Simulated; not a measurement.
## Gaps and decay in RbMgF3/KZnF3 stacks

Wanted: band edges and complex bands along the stacking of RbMgF3/KZnF3. The crystals are RbMgF3 perovskite(001) and KZnF3 perovskite(001), on a common net of side 4.12 Å (+0.0 % and +0.0 % against typed lattice constants near PBE's). Layer spacings come from each crystal relaxed along the normal on that net, and the joins take the mean spacing. The stacks are then relaxed. The first steps treat the bulk crystals alone. LDA has lattice constants of its own, so the true strain differs.

Method: LDA DFT, plane waves, PAW files, in the first sound run; inputs show where later runs differ.

This is a report of a sequence of runs, with most program output left out.

The structure was built from a prototype and need not be the compound's stable phase.

### 1. The starting structure

It takes space group Pm-3m (No. 221, cubic). Conventional cell: a = 4.120 Å, b = 4.120 Å, c = 4.120 Å, α = 90.00°, β = 90.00°, γ = 90.00°. Nearest to F lie 2 Mg at 2.06 Å and 4 Rb at 2.91 Å. Rb has 12 F at 2.91 Å nearest. Mg has 6 F at 2.06 Å nearest. Farther neighbours and most contacts between anions are not listed.

### 2. Relaxing along the normal, crystal RbMgF3 perovskite(001)

The crystal is held to the common net and relaxed along the normal.

input.yaml reads:

```yaml
crystal:
  lattice:
    - [4.12, 0.0, 0.0]
    - [0.0, 4.12, 0.0]
    - [0.0, 0.0, 4.12]
  atoms:
    - { symbol: F, position: [0.5, 0.5, 0.0] }
    - { symbol: Rb, position: [0.0, 0.0, 0.0] }
    - { symbol: F, position: [0.5, 0.0, 0.5] }
    - { symbol: F, position: [0.0, 0.5, 0.5] }
    - { symbol: Mg, position: [0.5, 0.5, 0.5] }
kpoints:
  mp_grid: { grid: [6, 6, 6] }
scf:
  occupations: { method: fixed }
  max_iter: 120
hamiltonian:
  xc: lda
output: {}
relax:
  f_tol: 0.01
  max_steps: 40
  cell: { fix: [a, b, angles] }
```

Started as:

```console
$ dft run input.yaml --threads 8 --pin off --max-ram 20480MiB --backend cpu --events-out ev --progress --plain --runs-dir out
```

Run time: 3.1 s. Hardware: 8 threads of Arm Neoverse V2, shared host; peak memory 0.42 GiB; 19 s of CPU time.

Relaxation path:

```csv
step,energy less that of the first step (eV),largest force component (eV/Å),pressure (GPa),volume (Å³)
1,0.0000,0.0000,-6.95,69.93
2,-0.0549,0.0000,-5.73,68.59
3,-0.0999,0.0000,-2.43,65.73
4,-0.0999,0.0000,-3.24,66.35
5*,-0.0903,0.0000,-3.54,66.35
6,-0.0916,0.0000,-3.27,66.14
7*,-0.0906,0.0000,-3.29,66.14
```

Relaxation steps marked * repeat the geometry before them on a plane-wave basis chosen anew for their cell, so energy and pressure can jump there.

```csv
cell as run,before,after,change
a (Å),4.120,4.120,+0.0 %
b (Å),4.120,4.120,+0.0 %
c (Å),4.120,3.897,-5.4 %
volume (Å³/atom),13.99,13.23,-5.4 %
```

Final coordinates:

```xyz
5
Lattice="4.1200 0.0000 0.0000 0.0000 4.1200 0.0000 0.0000 0.0000 3.8966" Properties=species:S:1:pos:R:3 pbc="T T T"
F     2.0600    2.0600    0.0000
Rb    0.0000    0.0000    0.0000
F     2.0600    0.0000    1.9483
F     0.0000    2.0600    1.9483
Mg    2.0600    2.0600    1.9483
```

This step gave:

```yaml
free_energy: -7461.9482 eV
fermi_energy: 2.968 eV
pressure: -3.291 GPa
```

The cell shrank by 5.4 % in volume.

### 3. The bulk crystal and its band edges, crystal RbMgF3 perovskite(001)

The band edges of this cell are searched, off the mesh as well.

Changes to input.yaml since step 2:

```diff
@@ -4,3 +4,3 @@
     - [0.0, 4.12, 0.0]
-    - [0.0, 0.0, 4.12]
+    - [0.0, 0.0, 3.8966236377]
   atoms:
@@ -13,2 +13,3 @@
   mp_grid: { grid: [6, 6, 6] }
+  band_path: { path: [VBM, CBM], npoints: 24 }
 scf:
@@ -18,6 +19,7 @@
   xc: lda
-output: {}
-relax:
-  f_tol: 0.01
-  max_steps: 40
-  cell: { fix: [a, b, angles] }
+output:
+  eigenvalues: true
+checkpoint:
+  write: RbMgF3.run
+  compress: false
+  write_wavefunctions: false
```

Wall time 1.6 s (8 threads); peak memory 0.39 GiB; 9.4 s of CPU time.

This step gave:

- gap on the k-mesh: 7.062 eV
- gap on path: 7.062 eV, by band count; negative where bands overlap
- edge places on path: 0, 1.346 1/A along the path

Electronic bands along the path, in eV, zero at the Fermi level (highest filled level under fixed occupations); v1 is the highest filled band, c1 the lowest empty one:

| point | v4 | v3 | v2 | v1 | c1 |
| --- | --- | --- | --- | --- | --- |
| VBM | -0.81 | -0.05 | 0.00 | 0.00 | 9.91 |
| halfway | -0.97 | -0.36 | -0.29 | -0.25 | 9.45 |
| CBM | -0.55 | -0.19 | -0.19 | -0.16 | 7.06 |

The searched edges give 7.06 eV, as on the mesh.

### 4. Relaxing along the normal, crystal KZnF3 perovskite(001)

System of this step: KZnF3. The structure is cubic, space group Pm-3m (No. 221). The conventional cell has a = 4.120 Å, b = 4.120 Å, c = 4.120 Å, α = 90.00°, β = 90.00°, γ = 90.00°. Nearest to F lie 2 Zn at 2.06 Å and 4 K at 2.91 Å. K has 12 F at 2.91 Å nearest. Nearest to Zn lie 6 F at 2.06 Å. Farther neighbours and most contacts between anions are not listed.

input.yaml reads:

```yaml
crystal:
  lattice:
    - [4.12, 0.0, 0.0]
    - [0.0, 4.12, 0.0]
    - [0.0, 0.0, 4.12]
  atoms:
    - { symbol: F, position: [0.5, 0.5, 0.0] }
    - { symbol: K, position: [0.0, 0.0, 0.0] }
    - { symbol: F, position: [0.5, 0.0, 0.5] }
    - { symbol: F, position: [0.0, 0.5, 0.5] }
    - { symbol: Zn, position: [0.5, 0.5, 0.5] }
kpoints:
  mp_grid: { grid: [6, 6, 6] }
scf:
  occupations: { method: fixed }
  max_iter: 120
hamiltonian:
  xc: lda
output: {}
relax:
  f_tol: 0.01
  max_steps: 40
  cell: { fix: [a, b, angles] }
```

It took 3.9 s on 8 threads; peak memory 0.46 GiB; 25 s of CPU time.

The steps of the relaxation:

```csv
step,energy less that of the first step (eV),largest force component (eV/Å),pressure (GPa),volume (Å³)
1,0.0000,0.0000,-8.05,69.93
2,-0.0732,0.0000,-6.51,68.38
3,-0.1268,0.0000,-2.43,65.23
4,-0.1271,0.0000,-3.76,66.13
5,-0.1279,0.0000,-3.57,65.99
6*,-0.1158,0.0000,-3.92,65.99
7,-0.1173,0.0000,-3.60,65.77
8*,-0.1162,0.0000,-3.62,65.77
```

Relaxation steps marked * repeat the geometry before them on a plane-wave basis chosen anew for their cell, so energy and pressure can jump there.

```
     cell as run  before  after  change
           a (Å)   4.120  4.120  +0.0 %
           b (Å)   4.120  4.120  +0.0 %
           c (Å)   4.120  3.875  -5.9 %
volume (Å³/atom)   13.99  13.15  -5.9 %
```

Final coordinates:

```xyz
5
Lattice="4.1200 0.0000 0.0000 0.0000 4.1200 0.0000 0.0000 0.0000 3.8749" Properties=species:S:1:pos:R:3 pbc="T T T"
F     2.0600    2.0600    0.0000
K     0.0000    0.0000    0.0000
F     2.0600    0.0000    1.9375
F     0.0000    2.0600    1.9375
Zn    2.0600    2.0600    1.9375
```

This step gave:

| Property | Result |
| --- | --- |
| free energy | -7128.3499 eV |
| Fermi energy | 4.059 eV |
| pressure | -3.620 GPa |

The cell shrank by 5.9 % in volume.

### 5. Band edges, crystal KZnF3 perovskite(001)

The band edges of the next crystal.

Changes to input.yaml since step 4:

```diff
@@ -4,3 +4,3 @@
     - [0.0, 4.12, 0.0]
-    - [0.0, 0.0, 4.12]
+    - [0.0, 0.0, 3.8749078528]
   atoms:
@@ -13,2 +13,3 @@
   mp_grid: { grid: [6, 6, 6] }
+  band_path: { path: [VBM, CBM], npoints: 24 }
 scf:
@@ -18,6 +19,7 @@
   xc: lda
-output: {}
-relax:
-  f_tol: 0.01
-  max_steps: 40
-  cell: { fix: [a, b, angles] }
+output:
+  eigenvalues: true
+checkpoint:
+  write: KZnF3.run
+  compress: false
+  write_wavefunctions: false
```

Elapsed: 1.7 s, on 8 threads; peak memory 0.41 GiB.

This step gave:

| Property | Result |
| --- | --- |
| gap on the k-mesh | 3.502 eV |
| gap on path | 3.502 eV, by band count; negative where bands overlap |
| edge places on path | 0, 1.347 1/A along the path |

Electronic bands along the path, in eV, zero at the Fermi level (highest filled level under fixed occupations); v1 is the highest filled band, c1 the lowest empty one:

```
  point     v4     v3     v2     v1    c1
    VBM  -1.64  -1.60  -0.35   0.00  8.01
halfway  -2.14  -1.92  -1.31  -1.17  6.11
    CBM  -2.09  -1.98  -1.98  -1.98  3.50
```

The searched edges give 3.50 eV, as on the mesh.

### 6. Relaxing the interfaces, stack RbMgF3 8 / KZnF3 4, atomic layers of each crystal 8×4

System of this step: RbMgF3 (8) / KZnF3 (4). The cell holds 30 atoms: 18 F, 4 Mg, 4 Rb, 2 Zn and 2 K. Its edges and angles: a = 4.120 Å, b = 4.120 Å, c = 23.336 Å, α = 90.0°, β = 90.0°, γ = 90.0°. Regions: 0: RbMgF3, 20 atoms (12 F, 4 Mg and 4 Rb); 1: KZnF3, 10 atoms (6 F, 2 Zn and 2 K). The structure's axis is c.

The stack is relaxed at a fixed cell, since the spacings at the joins were only estimated. The total length stays as laid.

input.yaml reads:

```yaml
crystal:
  lattice:
    - [4.12, 0.0, 0.0]
    - [0.0, 4.12, 0.0]
    - [0.0, 0.0, 23.3363102564]
  atoms:
    - { symbol: F, position: [0.5, 0.0, 0.0] }
    - { symbol: F, position: [0.0, 0.5, 0.0] }
    - { symbol: Mg, position: [0.5, 0.5, 0.0] }
    - { symbol: F, position: [0.5, 0.5, 0.0834884263] }
    - { symbol: Rb, position: [0.0, 0.0, 0.0834884263] }
    - { symbol: F, position: [0.5, 0.0, 0.1669768526] }
    - { symbol: F, position: [0.0, 0.5, 0.1669768526] }
    - { symbol: Mg, position: [0.5, 0.5, 0.1669768526] }
[... 18 atom lines left out ...]
    - { symbol: F, position: [0.0, 0.5, 0.8337210657] }
    - { symbol: Zn, position: [0.5, 0.5, 0.8337210657] }
    - { symbol: F, position: [0.5, 0.5, 0.9167442131] }
    - { symbol: K, position: [0.0, 0.0, 0.9167442131] }
kpoints:
  mp_grid: { grid: [6, 6, 2] }
scf:
  occupations: { method: fixed }
  max_iter: 120
hamiltonian:
  xc: lda
output:
  eigenvalues: false
  forces: true
relax:
  f_tol: 0.02
  max_steps: 40
```

Elapsed: 50 s, on 8 threads; peak memory 2.5 GiB; 6.5 min of CPU time.

The steps of the relaxation:

| step | energy less that of the first step (eV) | largest force component (eV/Å) |
| --- | --- | --- |
| 1 | 0.0000 | 0.3115 |
| 2 | -0.0141 | 0.2138 |
| 3 | -0.0222 | 0.0847 |
| 4 | -0.0238 | 0.0329 |
| 5 | -0.0239 | 0.0020 |

The run keeps the 8 symmetry operations that it works with, so distortions that break them were not tested.

The atoms that moved most (Å):

```csv
atom,dx,dy,dz,length
F21,0.000,0.000,0.056,0.056
F22,0.000,0.000,0.056,0.056
F2,0.000,0.000,-0.039,0.039
F1,0.000,0.000,-0.039,0.039
Rb20,0.000,0.000,0.037,0.037
K25,0.000,0.000,0.036,0.036
Rb5,0.000,0.000,-0.029,0.029
Zn28,0.000,0.000,0.026,0.026
```

This step gave:

- free energy: -44104.5199 eV
- Fermi energy: 4.082 eV

The largest force component on a free atom ends at 0.0020 eV/Å.

### 7. Band edges of the superlattice, atomic layers of each crystal 8×4, k-mesh 6×6×2

The band edges of this cell are searched, off the mesh as well. The next step's energy window follows from its gap.

input.yaml reads:

```yaml
crystal:
  lattice:
    - [4.12, 0.0, 0.0]
    - [0.0, 4.12, 0.0]
    - [0.0, 0.0, 23.3363102564]
  atoms:
    - { symbol: F, position: [0.5, 0.0, -0.001669557] }
    - { symbol: F, position: [0.0, 0.5, -0.001669557] }
    - { symbol: Mg, position: [0.5, 0.5, -0.0002422577] }
    - { symbol: F, position: [0.5, 0.5, 0.082954175] }
    - { symbol: Rb, position: [0.0, 0.0, 0.0822436438] }
    - { symbol: F, position: [0.5, 0.0, 0.1662756492] }
    - { symbol: F, position: [0.0, 0.5, 0.1662756492] }
    - { symbol: Mg, position: [0.5, 0.5, 0.1664158751] }
[... 18 atom lines left out ...]
    - { symbol: F, position: [0.0, 0.5, 0.8345871506] }
    - { symbol: Zn, position: [0.5, 0.5, 0.8348246309] }
    - { symbol: F, position: [0.5, 0.5, 0.9177581356] }
    - { symbol: K, position: [0.0, 0.0, 0.9156408198] }
kpoints:
  mp_grid: { grid: [6, 6, 2] }
  band_path: { path: [VBM, CBM], npoints: 24 }
scf:
  occupations: { method: fixed }
  max_iter: 120
hamiltonian:
  xc: lda
output:
  eigenvalues: true
  write_potential: true
  write_density: true
  volumetric_format: npy
  elf: true
```

It took 3.4 min on 8 threads; peak memory 4 GiB; 27 min of CPU time.

This step gave:

```yaml
gap_on_the_k_mesh: 4.346 eV
gap_on_path: 4.346 eV, by band count; negative where bands overlap
edge_places_on_path: 0, 1.078 1/A along the path
```

The electronic bands at the labelled points (eV, zero at the Fermi level (highest filled level under fixed occupations); v1 is the highest filled band, c1 the lowest empty one):

```csv
point,v4,v3,v2,v1,c1,c2,c3,c4
VBM,-1.23,-0.11,-0.09,0.00,8.04,8.34,8.44,8.44
halfway,-1.22,-1.07,-0.96,-0.53,6.06,6.87,7.70,8.06
CBM,-1.55,-1.50,-1.50,-1.49,4.35,5.54,5.99,6.82
```

Electrostatic potential energy in the ca plane at fractional y = 0.500, with atoms of F and Mg and Zn within 0.2 Å of it. With pseudopotentials it is smooth inside the atoms' cores, unlike the true potential.

Ten even steps from '0' (-53 eV) to '9' (11 eV), each cell a mean:
```
25999999963369999999523899999984248999999842
79999999997799999999878999999998789999999987
89999999998899999999988999999998889999999988
57898789975579987898756899779986568997799755
03784237840048732487301686325861027852378532
02783237830038732387100586225861016842268522
25896458862268854698523788547974247974588643
78999999987789999999878899999998789999999876
89999999998899999999989999999999899999999998
47999999984489999999745999999996469999999954
24999999952259999999422799999983238999999732
```
Columns run along c (16.0 Å, from fractional 0.00 to 0.69 of the cell; values clipped at the 3rd and 97th percentile), rows up along a (4.1 Å). Atoms in or near the plane, at fractional coordinates: F at (0.08, 0.50), F at (0.17, 0.00), Mg at (0.17, 0.50), F at (0.25, 0.50), F at (0.33, 0.00), Mg at (0.33, 0.50), F at (0.42, 0.50), F at (0.50, 0.00), Mg at (0.50, 0.50), F at (0.58, 0.50), F at (0.67, 0.00), Zn at (0.67, 0.50).

Valence density in the ca plane at fractional y = 0.500, with atoms of F and Mg and Zn within 0.2 Å of it. It is the smooth field of the valence electrons, not physical close to the nuclei.

Values in units of 1e0 e/Å³, 6 rows by 16 columns, each cell a mean:
```
0.0 0.8 3.6 0.1 0.0 1.1 3.3 0.1 0.0 1.3 3.1 0.1 0.1 2.0 2.3 0.1
0.4 0.2 0.3 0.2 0.4 0.2 0.3 0.2 0.3 0.3 0.5 0.3 0.3 0.4 0.4 0.3
5.9 1.4 9.8 1.5 5.5 2.3 8.8 2.1 4.9 3.7 9.4 2.8 4.3 5.7 7.3 3.7
3.8 0.8 5.5 1.0 3.5 1.3 4.9 1.4 3.1 2.1 5.1 1.8 2.8 3.2 4.0 2.4
0.2 0.2 0.5 0.1 0.2 0.2 0.5 0.1 0.1 0.3 0.5 0.1 0.1 0.4 0.4 0.1
0.0 1.2 5.7 0.2 0.0 1.7 5.3 0.1 0.0 2.0 5.0 0.1 0.0 3.2 3.7 0.1
```
Columns run along c (16.0 Å, from fractional 0.24 to 0.93 of the cell), rows up along a (4.1 Å). Atoms in or near the plane, at fractional coordinates: F at (0.25, 0.50), F at (0.33, 0.00), Mg at (0.33, 0.50), F at (0.42, 0.50), F at (0.50, 0.00), Mg at (0.50, 0.50), F at (0.58, 0.50), F at (0.67, 0.00), Zn at (0.67, 0.50), F at (0.75, 0.50), F at (0.83, 0.00), Zn at (0.83, 0.50), F at (0.92, 0.50).

ELF in the ca plane at fractional y = 0.500, with atoms of F and Mg and Zn within 0.2 Å of it. It is the smooth field of the valence electrons, not physical close to the nuclei.

Ten even steps from '0' (0.00) to '9' (0.80), each cell a mean:
```
27989950000389899400004998982000059989820002
04899720000158996100001699850000026887300000
10233102453012321025520123211354101221014541
50122027998401220389982022104899511111148984
81344239989614441598894244417989811000169896
81434339879614341597794243417978820000178797
71244128999503430499993134306999711001159995
30011014786201110157751011002687301111026862
02577410121036763002200467620121013454101210
16999940000279998200003899971000038999610001
28978961000499689400005986993000069879830002
```
Columns run along c (16.0 Å, from fractional 0.12 to 0.80 of the cell), rows up along a (4.1 Å). Atoms in or near the plane, at fractional coordinates: F at (0.17, 0.00), Mg at (0.17, 0.50), F at (0.25, 0.50), F at (0.33, 0.00), Mg at (0.33, 0.50), F at (0.42, 0.50), F at (0.50, 0.00), Mg at (0.50, 0.50), F at (0.58, 0.50), F at (0.67, 0.00), Zn at (0.67, 0.50), F at (0.75, 0.50).

The searched edges give 4.35 eV, as on the mesh.

### 8. Minibands and complex bands along the stacking, atomic layers of each crystal 8×4, k-mesh 6×6×2

This step: LDA DFT, plane waves, PAW files; complex bands by layer matching along the plane's normal.

The whole cell is now the period, so open channels are minibands and Im kz is the decay through the stack.

Changes to input.yaml since step 7:

```diff
@@ -38,3 +38,2 @@
   mp_grid: { grid: [6, 6, 2] }
-  band_path: { path: [VBM, CBM], npoints: 24 }
 scf:
@@ -46,5 +45,6 @@
   eigenvalues: true
-  write_potential: true
-  write_density: true
-  volumetric_format: npy
-  elf: true
+  transmission:
+    leads: [[0, 0]]
+    kpoints: [[0.0, 0.0], [-0.5, -0.5]]
+    e_range: [-1.5, 5.85]
+    de: 0.1
```

Run time: 36 s. Hardware: 8 threads; peak memory 2.7 GiB.

Numbers from this step:

- decay constant at the filling level, zone centre: 0.4704 Å⁻¹
- decay constant at the filling level, slowest listed point: 0.4704 Å⁻¹

Lower lead, k parallel (0, 0); values up to 0.7723 1/Å, a degenerate pair printed once or twice; energies at which all values exceed this have no row. Table of Im kz of the slowest decaying states by energy, zero at the highest filled level on the SCF mesh:

| energy (eV) | decay 1 (Å⁻¹) | decay 2 (Å⁻¹) | decay 3 (Å⁻¹) | decay 4 (Å⁻¹) |
| --- | --- | --- | --- | --- |
| -1.5000 | 0.0279 | 0.420 | 0.445 | 0.561 |
| -1.3000 | 0.229 | 0.437 | 0.505 | 0.541 |
| -1.0000 | 0.329 | 0.587 | 0.616 | 0.631 |
| -0.8000 | 0.371 | 0.626 | 0.670 | 0.698 |
| -0.5000 | 0.414 | 0.669 | 0.720 | - |
| -0.3000 | 0.435 | 0.692 | 0.747 | - |
| 0.0000 | 0.459 | 0.718 | - | - |
| 0.2000 | 0.470 | 0.732 | - | - |
| 0.5000 | 0.482 | 0.749 | - | - |
| 0.7000 | 0.487 | 0.758 | - | - |
| 1.0000 | 0.491 | 0.768 | - | - |
| 1.2000 | 0.492 | - | - | - |
| 1.5000 | 0.489 | - | - | - |
| 1.7000 | 0.486 | - | - | - |
| 2.0000 | 0.478 | - | - | - |
| 2.2000 | 0.470 | - | - | - |
| 2.5000 | 0.456 | 0.769 | - | - |
| 2.7000 | 0.445 | 0.760 | - | - |
| 3.0000 | 0.424 | 0.746 | 0.770 | - |
| 3.2000 | 0.407 | 0.736 | 0.766 | - |
| 3.5000 | 0.377 | 0.720 | 0.758 | - |
| 3.7000 | 0.352 | 0.708 | 0.751 | - |
| 4.0000 | 0.301 | 0.690 | 0.740 | - |
| 4.2000 | 0.246 | 0.678 | 0.732 | - |
| 4.5000 | 0.215 | 0.657 | 0.719 | - |
| 4.7000 | 0.225 | 0.643 | 0.708 | - |
| 5.0000 | 0.202 | 0.620 | 0.692 | - |
| 5.2000 | 0.168 | 0.604 | 0.679 | - |
| 5.5000 | 0.579 | 0.659 | - | - |
| 5.7000 | 0.0833 | 0.560 | 0.644 | - |

Lower lead, k parallel (-0.5, -0.5); values up to 0.7723 1/Å, a degenerate pair printed once or twice; energies at which all values exceed this have no row. Table of Im kz of the slowest decaying states by energy, zero at the highest filled level on the SCF mesh:

| energy (eV) | decay 1 (Å⁻¹) | decay 2 (Å⁻¹) | decay 3 (Å⁻¹) | decay 4 (Å⁻¹) |
| --- | --- | --- | --- | --- |
| -1.5000 | 0.409 | 0.412 | - | - |
| -1.3000 | 0.358 | 0.381 | 0.484 | - |
| -1.0000 | 0.324 | 0.467 | 0.565 | - |
| -0.8000 | 0.406 | 0.509 | 0.609 | - |
| -0.5000 | 0.492 | 0.542 | 0.665 | - |
| -0.3000 | 0.535 | 0.543 | 0.698 | - |
| 0.0000 | 0.546 | 0.587 | 0.742 | - |
| 0.2000 | 0.615 | 0.617 | 0.770 | - |
| 0.5000 | 0.649 | 0.675 | - | - |
| 0.7000 | 0.668 | 0.703 | - | - |
| 1.0000 | 0.692 | 0.737 | - | - |
| 1.2000 | 0.705 | 0.756 | - | - |
| 1.5000 | 0.721 | - | - | - |
| 1.7000 | 0.730 | - | - | - |
| 2.0000 | 0.739 | - | - | - |
| 2.2000 | 0.744 | - | - | - |
| 2.5000 | 0.748 | - | - | - |
| 2.7000 | 0.749 | - | - | - |
| 3.0000 | 0.749 | - | - | - |
| 3.2000 | 0.747 | - | - | - |
| 3.5000 | 0.743 | - | - | - |
| 3.7000 | 0.738 | - | - | - |
| 4.0000 | 0.730 | - | - | - |
| 4.2000 | 0.723 | - | - | - |
| 4.5000 | 0.710 | - | - | - |
| 4.7000 | 0.701 | - | - | - |
| 5.0000 | 0.684 | - | - | - |
| 5.2000 | 0.671 | - | - | - |
| 5.5000 | 0.651 | - | - | - |
| 5.7000 | 0.635 | - | - | - |

At the listed wavevectors the last open channel is at -1.30 eV and the next at +5.50 eV on the grid, wider than the gap, since narrow bands can fall between grid energies. At +2.20 eV, the grid energy nearest the filling level (the middle of the gap on the SCF mesh), the slowest state at the listed wavevectors decays with κ = 0.470 Å⁻¹, its amplitude falling by e over 2.1 Å.

(Continued in part 2 of 2.)

[Logs are printed without paths, hosts, clocks, repeated set-up lines and the standing remarks that a program may print on its own settings, such as how far it seeks lower states.]

[Hosts, paths, dates, database ids (printed as entryN), source tags and the programs' standing remarks are cut or masked in the printed files.]
